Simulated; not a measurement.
# PH4Cl: complex band structure, part 2 of 3

Wanted: the relaxed cell of PH4Cl, its band edges and its decay constants. It is built by putting P for N in the H4NCl structure of space group P-43m, with the volume rescaled by atomic radii. The parent structure comes from the Materials Project.

PBE DFT, plane waves, PAW files (the session's first sound run).

So far. Step 2 (Cell and atoms at rest): The largest force component on a free atom ends at 0.0017 eV/Å.

The structure was built from a prototype and need not be the compound's stable phase.

### 3. Band edges

The energy window and the wavevectors of the next steps follow from the band edges, so these are searched first, off the mesh as well.

Input file input.yaml:

```yaml
crystal:
  lattice:
    - [4.3007417162, 0.0, 0.0]
    - [0.0, 4.3007417162, 0.0]
    - [0.0, 0.0, 4.3007417162]
  atoms:
    - { symbol: H, position: [0.1919511892, 0.1919511892, 0.8080488108] }
    - { symbol: H, position: [0.1919511892, 0.8080488108, 0.1919511892] }
    - { symbol: H, position: [0.8080488108, 0.1919511892, 0.1919511892] }
    - { symbol: H, position: [0.8080488108, 0.8080488108, 0.8080488108] }
    - { symbol: P, position: [0.0, 0.0, 0.0] }
    - { symbol: Cl, position: [0.5, 0.5, 0.5] }
kpoints:
  mp_grid: { grid: [6, 6, 6] }
  band_path: { path: [VBM, CBM], npoints: 30 }
scf:
  occupations: { method: fixed }
hamiltonian:
  xc: pbe
output:
  eigenvalues: true
  write_potential: true
  write_density: true
  volumetric_format: npy
  elf: true
```

On the command line:

```console
> dft run input.yaml --threads 2 --pin off --max-ram 4096MiB --backend cpu --events-out ev --progress --plain --runs-dir out
```

Numbers of over 12 decimals in the logs are rounded to 6 here.

Output:

```text
[...]
Crystal: 6 atoms, lattice volume = 79.548 Å³
Basis set: ecut = 420 eV, 1551 PW (Γ)
Bands: 14, of which v1, the nominal top of the filled ones, is band 8 counted from 1 (7 counted from 0)
Symmetry: 24 space group operations
[...]
k-points: 20 of 216 (time reversal used)
[...]
SCF iter   1: F=—  HF=-1900.012900 eV  |F-HF|=—  |Δ(HF+E_count)|=         —  Δρ=5.90e-3  dr2=8.53e-2  ethr=1.77e-3  ⟨swp⟩=5.0  Hψ=1580  notcnv=0  defer=61
[...]
SCF iter   6: F=-1899.983279 eV  HF=-1899.983279 eV  |F-HF|=8.20e-8  |Δ(HF+E_count)|=   3.43e-6  Δρ=7.70e-6  dr2=3.76e-8  ethr=6.25e-10  ⟨swp⟩=9.1  Hψ=1983  notcnv=0
SCF 1 converged in 6 iterations: F = -1899.983279 eV  dr2 = 3.76e-8
[...]
NSCF: frozen V_eff on 20 k-points
[...]
SCF converged after 6 iterations
Free energy (F): -1899.983279 eV
[...]
Internal energy: -1899.983279 eV  (E = F + TS)
E sigma→0 (E₀):  -1899.983279 eV
Fermi energy:    0.181866 eV
[...]
--- Band table (eV; the first three rows and the last of 20) ---
  k-point 0: bands = [... 4 lower, -4.4014, 0.1819, 0.1819, 0.1819, 5.2119, 6.1869, 6.1869, 6.7761, ... 2 higher]
  k-point 1: bands = [... 4 lower, -4.3582, -0.1230, 0.0908, 0.0908, 5.7004, 6.3572, 6.3739, 6.7584, ... 2 higher]
  k-point 2: bands = [... 4 lower, -4.2672, -0.6433, -0.0963, -0.0963, 6.5411, 6.7520, 6.7520, 6.8218, ... 2 higher]
  k-point 19: bands = [... 4 lower, -4.7883, -0.8491, -0.8491, -0.8491, 6.1778, 6.1778, 6.1778, 8.4054, ... 2 higher]
```

Elapsed: 3.6 s, on 2 threads of Arm Neoverse V2, shared host; peak memory 0.3 GiB.

In the SCF lines HF is the Harris–Foulkes energy and dr2 the Hartree energy of the density residual, in eV; the loop may stop once dr2 is under the threshold and the program's other checks hold. Hψ counts applications of the Hamiltonian.

This step gave:

```
Fermi energy        : 0.1819 eV
gap on the k-mesh   : 4.608 eV
gap on path         : 4.608 eV, by band count; negative where bands overlap
direct gap on path  : 4.815 eV
edge places on path : 0, 1.033 1/A along the path
```

The electronic bands at the labelled points (eV, zero at the Fermi level (highest filled level under fixed occupations); v1 is the highest filled band, c1 the lowest empty one):

| point | v4 | v3 | v2 | v1 | c1 | c2 | c3 | c4 |
| --- | --- | --- | --- | --- | --- | --- | --- | --- |
| VBM | -4.58 | 0.00 | 0.00 | 0.00 | 5.03 | 6.00 | 6.00 | 6.59 |
| halfway | -4.34 | -0.77 | -0.25 | -0.12 | 5.55 | 5.77 | 6.47 | 6.73 |
| CBM | -4.13 | -0.46 | -0.21 | -0.21 | 4.61 | 5.34 | 5.34 | 6.12 |

ELF in the ac plane at fractional y = 0.192, with atoms of H within 0.2 Å of it. It is the smooth field of the valence electrons, not physical close to the nuclei.

Values, 14 rows by 14 columns, each cell a mean:
```
0.79 0.93 0.97 0.96 0.86 0.38 0.05 0.01 0.02 0.11 0.35 0.54 0.59 0.61
0.88 0.97 0.99 0.99 0.94 0.46 0.07 0.02 0.02 0.04 0.12 0.26 0.40 0.59
0.89 0.98 1.00 0.99 0.88 0.33 0.07 0.06 0.05 0.03 0.04 0.10 0.26 0.54
0.78 0.94 0.97 0.90 0.57 0.17 0.12 0.20 0.18 0.08 0.03 0.04 0.12 0.35
0.42 0.66 0.68 0.46 0.19 0.15 0.28 0.42 0.40 0.23 0.08 0.03 0.04 0.11
0.07 0.13 0.14 0.11 0.14 0.32 0.50 0.60 0.56 0.40 0.18 0.05 0.02 0.02
0.01 0.02 0.03 0.09 0.24 0.47 0.61 0.65 0.60 0.42 0.20 0.06 0.02 0.01
0.02 0.01 0.02 0.09 0.27 0.50 0.61 0.61 0.50 0.28 0.12 0.07 0.07 0.05
0.15 0.04 0.02 0.05 0.17 0.38 0.50 0.47 0.32 0.15 0.17 0.33 0.46 0.38
0.50 0.18 0.05 0.03 0.06 0.17 0.27 0.24 0.14 0.19 0.57 0.88 0.94 0.86
0.73 0.38 0.14 0.05 0.03 0.05 0.09 0.09 0.11 0.46 0.90 0.99 0.99 0.96
0.79 0.50 0.27 0.14 0.05 0.02 0.02 0.03 0.14 0.68 0.97 1.00 0.99 0.97
0.72 0.57 0.50 0.38 0.18 0.04 0.01 0.02 0.13 0.66 0.94 0.98 0.97 0.93
0.67 0.72 0.79 0.73 0.50 0.15 0.02 0.01 0.07 0.42 0.78 0.89 0.88 0.79
```
Columns run along a (4.3 Å), rows up along c (4.3 Å). Atoms in or near the plane, at fractional coordinates: H at (0.19, 0.81), H at (0.81, 0.19).

Electrostatic potential energy in the ac plane at fractional y = 0.192, with atoms of H within 0.2 Å of it. With pseudopotentials it is smooth inside the atoms' cores, unlike the true potential.

Values in eV, 14 rows by 14 columns, each cell a mean:
```
-13  -9  -5  -2   2   4   5   6   6   5   3   0  -5 -11
 -6  -8 -21 -20  -2   4   5   6   6   5   4   2  -2  -5
 -1  -8 -29 -26  -7   3   5   6   6   6   5   3   2   0
  2  -1 -13 -12   0   4   6   6   6   6   6   5   4   3
  4   3   2   2   4   5   6   6   6   6   6   6   5   5
  5   5   5   5   6   6   6   6   6   6   6   6   6   6
  6   6   6   6   6   6   6   6   6   6   6   6   6   6
  6   6   6   6   6   6   6   6   6   6   6   5   5   5
  5   5   6   6   6   6   6   6   6   5   4   3   4   4
  4   4   5   5   6   6   6   6   6   4   0  -7  -2   2
  1   2   3   4   5   6   6   6   5   2 -12 -26 -20  -2
 -3  -2   1   3   5   6   6   6   5   2 -13 -29 -21  -5
-11  -7  -2   2   4   5   6   6   5   3  -1  -8  -8  -9
-16 -11  -3   1   4   5   6   6   5   4   2  -1  -6 -13
```
Columns run along a (4.3 Å; values clipped at the 3rd and 97th percentile), rows up along c (4.3 Å). Atoms in or near the plane, at fractional coordinates: H at (0.19, 0.81), H at (0.81, 0.19).

Valence density in the ac plane at fractional y = 0.192, with atoms of H within 0.2 Å of it. It is the smooth field of the valence electrons, not physical close to the nuclei.

Values in e/Å³, 14 rows by 14 columns, each cell a mean:
```
0.6 0.7 0.7 0.5 0.2 0.1 0.0 0.0 0.0 0.0 0.1 0.2 0.3 0.4
0.6 0.8 1.2 0.9 0.3 0.1 0.0 0.0 0.0 0.0 0.1 0.1 0.2 0.3
0.4 0.7 1.3 1.1 0.4 0.1 0.1 0.0 0.0 0.0 0.0 0.1 0.1 0.2
0.2 0.4 0.6 0.5 0.2 0.1 0.1 0.1 0.0 0.0 0.0 0.0 0.1 0.1
0.1 0.1 0.2 0.2 0.1 0.1 0.1 0.1 0.1 0.1 0.0 0.0 0.0 0.0
0.0 0.0 0.1 0.1 0.1 0.1 0.1 0.1 0.1 0.1 0.0 0.0 0.0 0.0
0.0 0.0 0.0 0.0 0.1 0.1 0.2 0.2 0.1 0.1 0.1 0.0 0.0 0.0
0.0 0.0 0.0 0.0 0.1 0.1 0.1 0.2 0.1 0.1 0.1 0.1 0.0 0.0
0.0 0.0 0.0 0.0 0.1 0.1 0.1 0.1 0.1 0.1 0.1 0.1 0.1 0.1
0.1 0.1 0.0 0.0 0.0 0.1 0.1 0.1 0.1 0.1 0.2 0.4 0.3 0.2
0.2 0.1 0.1 0.0 0.0 0.0 0.0 0.0 0.1 0.2 0.5 1.1 0.9 0.5
0.4 0.2 0.1 0.1 0.0 0.0 0.0 0.0 0.1 0.2 0.6 1.3 1.2 0.7
0.5 0.4 0.2 0.1 0.1 0.0 0.0 0.0 0.0 0.1 0.4 0.7 0.8 0.7
0.6 0.5 0.4 0.2 0.1 0.0 0.0 0.0 0.0 0.1 0.2 0.4 0.6 0.6
```
Columns run along a (4.3 Å), rows up along c (4.3 Å). Atoms in or near the plane, at fractional coordinates: H at (0.19, 0.81), H at (0.81, 0.19).

The searched edges give 4.61 eV, as on the mesh.

### 4. Complex bands

This step: PBE DFT, plane waves, PAW files; complex bands by layer matching along the plane's normal.

The same crystal is laid in a cell whose first two vectors span the (111) plane (indices of the standard conventional cell, whose axes can be ordered otherwise than in the bulk input). At fixed energy and wavevector in the plane the solver finds all kz, real and complex. A few wavevectors are listed, (0, 0) and (-0.5, -0.5) in units of the plane's reciprocal vectors; the slowest state needn't be among them.

Input file input.yaml:

```yaml
crystal:
  lattice:
    - [6.082167263, 0.0, 0.0]
    - [3.041083632, 5.26731136, 0.0]
    - [3.041083632, 1.755770453, 2.483034388]
  atoms:
    - { symbol: H, position: [0.8080488108, 0.1919511892, 0.1919511892] }
    - { symbol: H, position: [0.1919511892, 0.8080488108, 0.1919511892] }
    - { symbol: H, position: [0.8080488108, 0.8080488108, 0.1919511892] }
    - { symbol: H, position: [0.1919511892, 0.1919511892, 0.4241464324] }
    - { symbol: P, position: [0.0, 0.0, 0.0] }
    - { symbol: Cl, position: [0.5, 0.5, 0.5] }
kpoints:
  mp_grid: { grid: [10, 10, 10] }
scf:
  occupations: { method: fixed }
hamiltonian:
  xc: pbe
output:
  eigenvalues: true
  transmission:
    leads: [[0, 0]]
    kpoints: [[0.0, 0.0], [-0.5, -0.5]]
    e_range: [-1.0, 5.61]
    de: 0.13
```

Output:

```text
basis.fft_grid_basis auto: the FFT boxes are laid along the combinations [[1, 0, -1], [0, 1, -1], [0, 0, 1]] of the cell's own vectors, 4.301, 4.301 and 4.301 Å long. The dense box has 30×30×30 points. Along the cell's own vectors, as sized, it would have 45×45×30, 2.25 times as many. basis.fft_grid_basis: typed keeps the cell's own vectors: state it where this run's energies or levels are differenced outside the engine with another run's, or held beside a run that keeps those vectors.
[...]
Crystal: 6 atoms, lattice volume = 79.548 Å³
Basis set: ecut = 420 eV, 1551 PW (Γ), FFT grids on a1−a3, a2−a3, a3
Bands: 14, of which v1, the nominal top of the filled ones, is band 8 counted from 1 (7 counted from 0)
Symmetry: 24 space group operations
[...]
k-points: 56 of 1000 (time reversal used)
[...]
SCF iter   1: F=—  HF=-1900.012890 eV  |F-HF|=—  |Δ(HF+E_count)|=         —  Δρ=5.90e-3  dr2=8.53e-2  ethr=1.77e-3  ⟨swp⟩=5.0  Hψ=4421  notcnv=0  defer=183
[...]
SCF iter   6: F=-1899.983260 eV  HF=-1899.983260 eV  |F-HF|=8.30e-8  |Δ(HF+E_count)|=   3.50e-6  Δρ=7.64e-6  dr2=3.68e-8  ethr=6.25e-10  ⟨swp⟩=9.2  Hψ=5468  notcnv=0
SCF 1 converged in 6 iterations: F = -1899.983260 eV  dr2 = 3.68e-8
[...]
transmission: 4 of 8 steps passed
transmission: 8 of 8 steps passed
SCF converged after 6 iterations
Free energy (F): -1899.983260 eV
[...]
Internal energy: -1899.983260 eV  (E = F + TS)
E sigma→0 (E₀):  -1899.983260 eV
Fermi energy:    0.181860 eV
[...]
--- Band table (eV; the first three rows and the last of 56) ---
  k-point 0: bands = [... 4 lower, -4.4014, 0.1819, 0.1819, 0.1819, 5.2119, 6.1869, 6.1869, 6.7761, ... 2 higher]
  k-point 1: bands = [... 4 lower, -4.2986, -0.1722, 0.1181, 0.1181, 5.6601, 6.2937, 6.2937, 6.9343, ... 2 higher]
  k-point 2: bands = [... 4 lower, -4.2891, -0.4444, -0.0837, -0.0837, 5.9775, 6.1748, 6.1748, 7.1328, ... 2 higher]
  k-point 55: bands = [... 4 lower, -4.0207, -0.4886, -0.0959, -0.0654, 5.3001, 5.8642, 5.8847, 6.6442, ... 2 higher]
--- Transmission ---
  basis      : 283 plane waves across, 4 finite elements along
  points     : 2, as listed
  energies   : 51 from -1.000000 to 5.500000 eV about the Fermi level, 0.130000 eV apart; the leads are filled to 2.304009 eV, and channels, transmission and decay are at 2.250000 eV
  crystal 0  : P1H4Cl1, at the sites [0, 0], period 2.4830 Å: whole cells are its period
    offset         : up to 0.0000 Å between an atom of the period and one for which it stands
    channels       : 0.000000e0 a spin
    conductance    : none, the energies end too early or step too widely for 300 K: set another output.transmission.e_range or a lower de, or, where they end at an eighth of basis.ecutwfc, a higher one
    slowest decay  : 0.3320 /Å at (0.0000, 0.0000)
```

It took 41 s on 2 threads; peak memory 0.73 GiB; 80 s of CPU time.

This step gave:

- level to which the leads are filled: 2.304 eV from the Fermi level
- decay constant at the filling level, zone centre: 0.3320 Å⁻¹
- decay constant at the filling level, slowest listed point: 0.332 Å⁻¹

K parallel (0, 0); values up to 1.5 1/Å, a degenerate pair printed once or twice; energies at which all values exceed this have no row. Table of Im kz of the slowest decaying states by energy, zero at the highest filled level on the SCF mesh:

| energy (eV) | decay 1 (Å⁻¹) | decay 2 (Å⁻¹) | decay 3 (Å⁻¹) | decay 4 (Å⁻¹) |
| --- | --- | --- | --- | --- |
| -1.000 | 0.236 | 0.979 | 1.45 | - |
| -0.480 | 0.0224 | 0.917 | 1.40 | - |
| 0.040 | 0.0726 | 0.205 | 0.257 | 0.822 |
| 0.560 | 0.235 | 0.314 | 0.704 | 0.744 |
| 0.950 | 0.281 | 0.336 | 0.734 | 0.764 |
| 1.470 | 0.314 | 0.350 | 0.731 | 0.780 |
| 1.990 | 0.329 | 0.352 | 0.711 | 0.782 |
| 2.510 | 0.332 | 0.344 | 0.682 | 0.772 |
| 3.030 | 0.323 | 0.327 | 0.645 | 0.752 |
| 3.550 | 0.298 | 0.302 | 0.601 | 0.723 |
| 3.940 | 0.268 | 0.276 | 0.562 | 0.693 |
| 4.460 | 0.207 | 0.219 | 0.500 | 0.640 |
| 4.980 | 0.0719 | 0.0730 | 0.423 | 0.564 |
| 5.500 | 0.316 | 0.430 | 0.492 | 1.15 |

K parallel (-0.5, -0.5); values up to 1.5 1/Å, a degenerate pair printed once or twice; energies at which all values exceed this have no row. The Im kz of the slowest decaying states by energy, zero at the highest filled level on the SCF mesh:

| energy (eV) | decay 1 (Å⁻¹) | decay 2 (Å⁻¹) | decay 3 (Å⁻¹) | decay 4 (Å⁻¹) |
| --- | --- | --- | --- | --- |
| -1.00 | 0.244 | 0.456 | 0.626 | 0.823 |
| -0.74 | 0.114 | 0.341 | 0.512 | 0.779 |
| -0.35 | 0.204 | 0.210 | 0.695 | 0.959 |
| 0.04 | 0.199 | 0.231 | 0.409 | 0.549 |
| 0.30 | 0.262 | 0.283 | 0.521 | 0.617 |
| 0.56 | 0.299 | 0.313 | 0.584 | 0.650 |
| 0.95 | 0.333 | 0.341 | 0.640 | 0.672 |
| 1.34 | 0.352 | 0.356 | 0.670 | 0.678 |
| 1.60 | 0.360 | 0.361 | 0.676 | 0.681 |
| 1.86 | 0.363 | 0.365 | 0.670 | 0.687 |
| 2.25 | 0.361 | 0.366 | 0.655 | 0.687 |
| 2.64 | 0.353 | 0.363 | 0.635 | 0.679 |
| 2.90 | 0.344 | 0.358 | 0.617 | 0.669 |
| 3.16 | 0.333 | 0.350 | 0.597 | 0.655 |
| 3.55 | 0.309 | 0.335 | 0.559 | 0.626 |
| 3.94 | 0.272 | 0.314 | 0.510 | 0.586 |
| 4.20 | 0.232 | 0.295 | 0.466 | 0.551 |
| 4.46 | 0.157 | 0.273 | 0.407 | 0.506 |
| 4.85 | 0.229 | 0.287 | 0.408 | 0.455 |
| 5.24 | 0.129 | 0.156 | 0.201 | 0.362 |
| 5.50 | 0.0329 | 0.296 | 0.569 | 0.592 |

At the listed wavevectors the last open channel is at -0.09 eV and the next at +4.72 eV on the grid. At +2.25 eV, the grid energy nearest the filling level (the middle of the gap on the SCF mesh), the slowest state at the listed wavevectors decays with κ = 0.332 Å⁻¹, its amplitude falling by e over 3.0 Å. Through 1 nm of this crystal that state's transmission falls by exp(−2 × 0.332 Å⁻¹ × 10 Å) = 0.0013.

### 5. Decay over the two-dimensional zone

The listed points could miss the slowest state, so one energy near mid-gap is solved on a mesh of 8×8.

Edit input.yaml of step 4 so:

```diff
@@ -20,6 +20,2 @@
   eigenvalues: true
-  transmission:
-    leads: [[0, 0]]
-    kpoints: [[0.0, 0.0], [-0.5, -0.5]]
-    e_range: [-1.0, 5.61]
-    de: 0.13
+  transmission: { leads: [[0, 0]], kmesh: [8, 8], e_range: [2.3, 2.31], de: 0.05 }
```

Output:

```text
[...]
Crystal: 6 atoms, lattice volume = 79.548 Å³
Basis set: ecut = 420 eV, 1551 PW (Γ), FFT grids on a1−a3, a2−a3, a3
Bands: 14, of which v1, the nominal top of the filled ones, is band 8 counted from 1 (7 counted from 0)
Symmetry: 24 space group operations
[...]
k-points: 56 of 1000 (time reversal used)
[...]
SCF iter   1: F=—  HF=-1900.012890 eV  |F-HF|=—  |Δ(HF+E_count)|=         —  Δρ=5.90e-3  dr2=8.53e-2  ethr=1.77e-3  ⟨swp⟩=5.0  Hψ=4421  notcnv=0  defer=183
[...]
SCF iter   6: F=-1899.983260 eV  HF=-1899.983260 eV  |F-HF|=8.30e-8  |Δ(HF+E_count)|=   3.50e-6  Δρ=7.64e-6  dr2=3.68e-8  ethr=6.25e-10  ⟨swp⟩=9.2  Hψ=5468  notcnv=0
SCF 1 converged in 6 iterations: F = -1899.983260 eV  dr2 = 3.68e-8
[...]
transmission: 16 of 40 steps passed
transmission: 32 of 40 steps passed
transmission: 40 of 40 steps passed
SCF converged after 6 iterations
Free energy (F): -1899.983260 eV
[...]
Internal energy: -1899.983260 eV  (E = F + TS)
E sigma→0 (E₀):  -1899.983260 eV
Fermi energy:    0.181860 eV
[...]
--- Band table (eV; the first three rows and the last of 56) ---
  k-point 0: bands = [... 4 lower, -4.4014, 0.1819, 0.1819, 0.1819, 5.2119, 6.1869, 6.1869, 6.7761, ... 2 higher]
  k-point 1: bands = [... 4 lower, -4.2986, -0.1722, 0.1181, 0.1181, 5.6601, 6.2937, 6.2937, 6.9343, ... 2 higher]
  k-point 2: bands = [... 4 lower, -4.2891, -0.4444, -0.0837, -0.0837, 5.9775, 6.1748, 6.1748, 7.1328, ... 2 higher]
  k-point 55: bands = [... 4 lower, -4.0207, -0.4886, -0.0959, -0.0654, 5.3001, 5.8642, 5.8847, 6.6442, ... 2 higher]
--- Transmission ---
  basis      : 283 plane waves across, 4 finite elements along
  points     : 10, standing for a mesh of 8 x 8
  energies   : 1 from 2.300000 to 2.300000 eV about the Fermi level; the leads are filled to 2.304009 eV, and channels, transmission and decay are at 2.300000 eV
  crystal 0  : P1H4Cl1, at the sites [0, 0], period 2.4830 Å: whole cells are its period
[...]
channels       : 0.000000e0 a spin
    conductance    : none, crystal 0 has no channel at the energies, or these end too early or step too widely for 300 K: set another output.transmission.e_range or a lower de, or, where they end at an eighth of basis.ecutwfc, a higher one
    slowest decay  : 0.3321 /Å at (0.0000, 0.0000)
```

The job ended after 21 s (2 threads; peak memory 0.67 GiB).

This step gave:

| Quantity | Value |
| --- | --- |
| least decay constant on the mesh | 0.3321 Å⁻¹ |

Slowest decay constant (1/Å; 0 where a channel is open) over k1 and k2. At 2.3000 eV from the Fermi level.

Ten even steps from '_' (0.332) to '@' (0.360):
```
@@@@@@@@%%%%%%%%
@@@@@@%%######%%
@@@@%%##----##%%
@@%%##--__--##%%
@@%%##----##%%@@
@@%%######%%@@@@
@@%%%%%%%%@@@@@@
@@@@@@@@@@@@@@@@
```
Columns: k1 (b1) from -0.5 to 0.375; rows upwards: k2 (b2) from -0.5 to 0.375.

The least value on the mesh is 0.332 Å⁻¹ at +2.30 eV. At that energy the listed points give about 0.332 Å⁻¹ by interpolation, so the mesh holds no clearly slower state.

### 6. Band edges at another level, cutoff 500 eV

This step: r2SCAN DFT, plane waves, PAW files.

The edges again with r2SCAN, at the same atoms. Against that run the cutoff is 500 eV against 420.

Input file input.yaml:

```yaml
crystal:
  lattice:
    - [4.3007417162, 0.0, 0.0]
    - [0.0, 4.3007417162, 0.0]
    - [0.0, 0.0, 4.3007417162]
  atoms:
    - { symbol: H, position: [0.1919511892, 0.1919511892, 0.8080488108] }
    - { symbol: H, position: [0.1919511892, 0.8080488108, 0.1919511892] }
    - { symbol: H, position: [0.8080488108, 0.1919511892, 0.1919511892] }
    - { symbol: H, position: [0.8080488108, 0.8080488108, 0.8080488108] }
    - { symbol: P, position: [0.0, 0.0, 0.0] }
    - { symbol: Cl, position: [0.5, 0.5, 0.5] }
kpoints:
  mp_grid: { grid: [6, 6, 6] }
  band_path: { path: [VBM, CBM], npoints: 30 }
scf:
  occupations: { method: fixed }
hamiltonian:
  xc: r2scan
output:
  eigenvalues: true
```

Output:

```text
[...]
Crystal: 6 atoms, lattice volume = 79.548 Å³
Basis set: ecut = 500 eV, 2007 PW (Γ), exchange–correlation on 128×128×128 points (64 copies of the dense FFT grid, shifted against one another)
Bands: 14, of which v1, the nominal top of the filled ones, is band 8 counted from 1 (7 counted from 0)
Symmetry: 24 space group operations
[...]
k-points: 20 of 216 (time reversal used)
[...]
SCF iter   1: F=—  HF=-1908.211485 eV  |F-HF|=—  |Δ(HF+E_count)|=         —  Δρ=7.53e-3  dr2=1.20e-1  dr2_τ=2.75e-2  ethr=1.77e-3  ⟨swp⟩=5.1  Hψ=1596  notcnv=0  defer=58
[...]
SCF iter   7: F=-1908.074270 eV  HF=-1908.074270 eV  |F-HF|=1.65e-8  |Δ(HF+E_count)|=   7.12e-7  Δρ=4.66e-6  dr2=3.08e-8  dr2_τ=6.77e-10  ethr=6.25e-10  ⟨swp⟩=9.6  Hψ=2053  notcnv=0
SCF 1 converged in 7 iterations: F = -1908.074270 eV  dr2 = 3.08e-8
[...]
SCF converged after 7 iterations
Free energy (F): -1908.074270 eV
[...]
Internal energy: -1908.074270 eV  (E = F + TS)
E sigma→0 (E₀):  -1908.074270 eV
Fermi energy:    -0.161059 eV
[...]
--- Band table (eV; the first three rows and the last of 20) ---
  k-point 0: bands = [... 4 lower, -4.8753, -0.1611, -0.1611, -0.1611, 5.4851, 6.2594, 6.2594, 7.0036, ... 2 higher]
  k-point 1: bands = [... 4 lower, -4.8312, -0.4622, -0.2524, -0.2524, 5.9683, 6.4522, 6.4820, 6.9800, ... 2 higher]
  k-point 2: bands = [... 4 lower, -4.7379, -0.9856, -0.4401, -0.4401, 6.7373, 6.9645, 6.9645, 6.9777, ... 2 higher]
  k-point 19: bands = [... 4 lower, -5.2707, -1.1996, -1.1996, -1.1996, 6.3332, 6.3332, 6.3332, 8.8225, ... 2 higher]
```

Wall time 8.2 s (2 threads); peak memory 0.41 GiB.

This step gave:

| Quantity | Value |
| --- | --- |
| free energy | -1908.0743 eV |
| Fermi energy | -0.1611 eV |
| gap on the k-mesh | 5.100 eV |
| gap on path | 5.100 eV, by band count; negative where bands overlap |
| direct gap on path | 5.312 eV |

The electronic bands at the labelled points (eV, zero at the Fermi level (highest filled level under fixed occupations); v1 is the highest filled band, c1 the lowest empty one):

| point | v4 | v3 | v2 | v1 | c1 | c2 | c3 | c4 |
| --- | --- | --- | --- | --- | --- | --- | --- | --- |
| VBM | -4.71 | 0.00 | 0.00 | 0.00 | 5.65 | 6.42 | 6.42 | 7.16 |
| halfway | -4.46 | -0.78 | -0.25 | -0.12 | 6.10 | 6.28 | 6.98 | 7.27 |
| CBM | -4.25 | -0.47 | -0.21 | -0.21 | 5.10 | 5.83 | 5.83 | 6.66 |

The searched edges give 5.10 eV, as on the mesh.

For the gap on path, step 3 gave 4.61 eV; this run, with r2SCAN and cutoff 500 eV, gives 5.10 eV.

[end of part 2 of 3]

[Logs are printed without paths, hosts, clocks, repeated set-up lines and the standing remarks that a program may print on its own settings, such as how far it seeks lower states.]

[Hosts, paths, dates, database ids (printed as entryN), source tags and the programs' standing remarks are cut or masked in the printed files.]
